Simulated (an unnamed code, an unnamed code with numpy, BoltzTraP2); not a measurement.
## LaCuTe2 (invented, CuAu-ordered zincblende type): Seebeck coefficient, 300 K against p-type doping, fitted and tested on a withheld row

System: LaCuTe2 (invented, CuAu-ordered zincblende type), 1 Cu, 1 La and 2 Te in the cell, space group P-4m2. Cell as run: a = 4.602, b = 4.602, c = 6.540 Å, angles 90.0, 90.0, 90.0°, 4 atoms. From the study “Carriers in LaCuTe2 (invented, CuAu-ordered zincblende type)”.

Method: DFT PBEsol, scalar-relativistic, plane waves, PAW (unnamed code). Settings shared by all rows: cutoff 420 eV. Semilocal functionals usually give gaps that are too small, and light masses that are too light along with them. Spin–orbit coupling is left out, which can shift and split bands of the heavier elements. The structure was built on a prototype and is not known to exist; its stability against other structures was not tested.

Boltzmann transport in rigid bands with a constant relaxation time, without phonon drag. Mean of the diagonal.

Computed values, one withheld:

| p-type doping (cm⁻³) | Seebeck coefficient, 300 K (μV/K) |
| --- | --- |
| 1.000e17 | 712.4 |
| 1.000e18 | 520.1 |
| 3.000e18 | 425.9 |
| 1.000e19 | ? |
| 3.000e19 | 233.0 |
| 1.000e20 | 143.3 |
| 3.000e20 | 81.2 |
| 1.000e21 | 39.0 |

**Question.** What Seebeck coefficient, 300 K should the row at p-type doping = 1.000e19 cm⁻³ hold? Fit a suitable law to the other rows.

**Law.** For a non-degenerate semiconductor the Seebeck coefficient moves by (k/e) ln 10 = 198 μV/K for each decade of carriers, a straight line in log10 n. Only rows with |S| over 200 μV/K (a picked bound, near the onset of degeneracy) and past any maximum of |S| are used. In symbols, S = c0 + c1 log10 n, with Seebeck coefficient, 300 K in μV/K.

**Fit.** Least squares on 4 rows: the means are 18.2385 for log10 n and 472.85 for the value; the sums about the means are Sxx = 3.18153 and Sxy = -616.204. So c1 = Sxy/Sxx = -193.682 and c0 = 472.85 − c1 × 18.2385 = 4005.31.

| p-type doping (cm⁻³) | log10 n | computed | fit | computed − fit |
| --- | --- | --- | --- | --- |
| 1.000e17 | 17 | 712.4 | 712.72 | -0.32 |
| 1.000e18 | 18 | 520.1 | 519.03 | 1.07 |
| 3.000e18 | 18.477 | 425.9 | 426.65 | -0.75 |
| 3.000e19 | 19.477 | 233.0 | 232.97 | 0.03 |

The slope is -194 μV/K a decade, 98 % of the non-degenerate 198.

**Prediction.** At p-type doping = 1.000e19 cm⁻³, log10 n = 19, so the law predicts 325.35 μV/K. The computed value is 323.5 μV/K, 1.85 below the prediction (0.6 % of it). The row lies between fitted rows, so this is an interpolation. The miss is 2.8 times the rms residual of the fit, 0.67.

Measured cost of this study's runs, whether or not they are used above (unnamed code, PBEsol, LaCuTe2, 4 atoms, cutoff 420 eV), all on 2 threads of Intel Xeon 6975P-C (Granite Rapids), shared host:

| run | k-mesh | dense mesh | runs | wall time |
| --- | --- | --- | --- | --- |
| SCF | 4×4×4 | – | 1 | 3 s |
| cell relaxation | 4×4×4 | – | 1 | 21 s |
| cell relaxation | 8×8×6 | – | 2 | 17 to 49 s each |
| SCF, dense-mesh levels and bands, from a saved state | 8×8×6 | 12×12×10 | 1 | 23 s |
| SCF and states at listed k-points, from a saved state | 8×8×6 | – | 3 | 7.2 to 27 s each |

[Hosts, paths, dates, database ids (printed as entryN), source tags and the programs' standing remarks are cut or masked in the printed files.]
